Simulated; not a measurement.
Records of electronic-structure calculations.

**Simulated STM of Ir(100)-p(2x2)-Fe surface alloy**

The cell holds 16 atoms: 15 Ir and 1 Fe. Its edges and angles: a = 5.431 Å, b = 5.431 Å, c = 23.060 Å, α = 90.0°, β = 90.0°, γ = 90.0°. Vacuum lies along c.

```yaml
method: plane-wave DFT, PBE, built-in PAW; Tersoff-Hamann images (and 1 further level or step)
program: unnamed code
settings_of_one_run: cutoff 420 eV, 12×12×1 k-mesh, Fermi-Dirac occupations, smearing width 0.05 eV, collinear spin, surface Ir(100)-p(2x2)-Fe surface alloy, biases (-0.1, -0.5, -1, 0.1, 0.5, 1) V, heights (3.5) Å, PAW set soft 2, starting moments on Fe, summing to 3 μB
cost: 4 runs, 9.3 min in all on 4 threads of AMD EPYC 9R14 (Zen 4), shared host (the runs of this entry)
notes: The run is spin-polarised, with a total moment of 3.53 μB a cell (absolute 4.07). The program’s warnings: xc potential rough in thin density. Windows of 0.1 eV or less hold few states of the mesh, so their images are sensitive to sampling. The in-plane cell was held at the value typed in, not relaxed. Spin-orbit coupling is left out, which matters for the bands of elements this heavy.
work_function: 5.32 eV
filled_states_sample_bias_minus_0p1_v_setpoint_the_mean_density_at_3p5_a: corrugation 0.29 Å, highest over Ir
filled_states_sample_bias_minus_0p5_v_setpoint_the_mean_density_at_3p5_a: corrugation 0.37 Å, highest over Ir
filled_states_sample_bias_minus_1_v_setpoint_the_mean_density_at_3p5_a: corrugation 0.33 Å, highest over Ir
empty_states_sample_bias_plus_0p1_v_setpoint_the_mean_density_at_3p5_a: corrugation 0.17 Å, highest over Ir
empty_states_sample_bias_plus_0p5_v_setpoint_the_mean_density_at_3p5_a: corrugation 0.21 Å, highest over Ir
empty_states_sample_bias_plus_1_v_setpoint_the_mean_density_at_3p5_a: corrugation 0.17 Å, highest over Ir
```

The bright spots lie over Ir in the filled states and over Ir in the empty states, with corrugations from 0.17 to 0.37 Å. Between 3 and 5 Å the density falls as exp(−2κz) with κ from 1.17 to 1.28 Å⁻¹, so the current drops by a factor of 10 to 13 per ångström.

[Logs are printed without paths, hosts, clocks, repeated set-up lines and the standing remarks that a program may print on its own settings, such as how far it seeks lower states.]

[Hosts, paths, dates, database ids (printed as entryN), source tags and the programs' standing remarks are cut or masked in the printed files.]
